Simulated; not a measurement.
Entries from a set of simulations; values are calculated unless marked as measured.

## CaV2Ge2, from a guessed structure to a relaxed one

The structure is trigonal, space group P-3m1 (No. 164). The conventional cell has a = 3.971 Å, b = 3.971 Å, c = 7.499 Å, α = 90.00°, β = 90.00°, γ = 120.00°. Nearest to Ge lie 4 V at 2.49 to 2.56 Å and 3 Ca at 3.03 Å. Nearest to V lie 4 Ge at 2.49 to 2.56 Å and 3 V at 2.78 Å. Ca has 6 Ge at 3.03 Å nearest. Farther neighbours are not listed.

```xyz
5
Lattice="3.9710 0.0000 0.0000 -1.9855 3.4390 0.0000 0.0000 0.0000 7.4989" Properties=species:S:1:pos:R:3 pbc="T T T"
Ge    1.9855    1.1463    5.5206
Ge    0.0000    2.2927    1.9783
V     1.9855    1.1463    2.9597
V     0.0000    2.2927    4.5392
Ca    0.0000    0.0000    0.0000
```

```yaml
method: DFT, PBE, plane-wave PAW, files of the set soft_1, scalar-relativistic, ferromagnetic start, cell and ions relaxed at zero pressure; PAW set soft_1
program: unnamed code
settings: cutoff 420 eV, 8×8×4 k-mesh, Fermi-Dirac occupations, smearing width 0.05 eV, collinear spin, PAW set soft 1, starting moments 0 0 2 2 0 μB
cost: 1 run, 36 s in all on 4 threads of Arm Neoverse V2, shared host (the runs of this entry)
notes: In doubt: warnings of the run leave room for a lower electronic state, so energies may not be the lowest and differences between runs may mislead. The program’s warnings: earlier solves read negative, negative dielectric reading and seeded moment not kept.
space_group_relaxed: P-3m1
conventional_cell: a = 3.971, b = 3.971, c = 7.499 Å; α = 90.0°, β = 90.0°, γ = 120.0°
volume_per_atom: 20.48 Å³ (guess 20.43)
total_moment: 0.00 μB in the cell of 5 atoms
```

CaV2Ge2 relaxes to P-3m1 with a = 3.971, b = 3.971 and c = 7.499 Å. The guessed volume was near the relaxed one.

[Logs are printed without paths, hosts, clocks, repeated set-up lines and the standing remarks that a program may print on its own settings, such as how far it seeks lower states.]

[Hosts, paths, dates, database ids (printed as entryN), source tags and the programs' standing remarks are cut or masked in the printed files.]
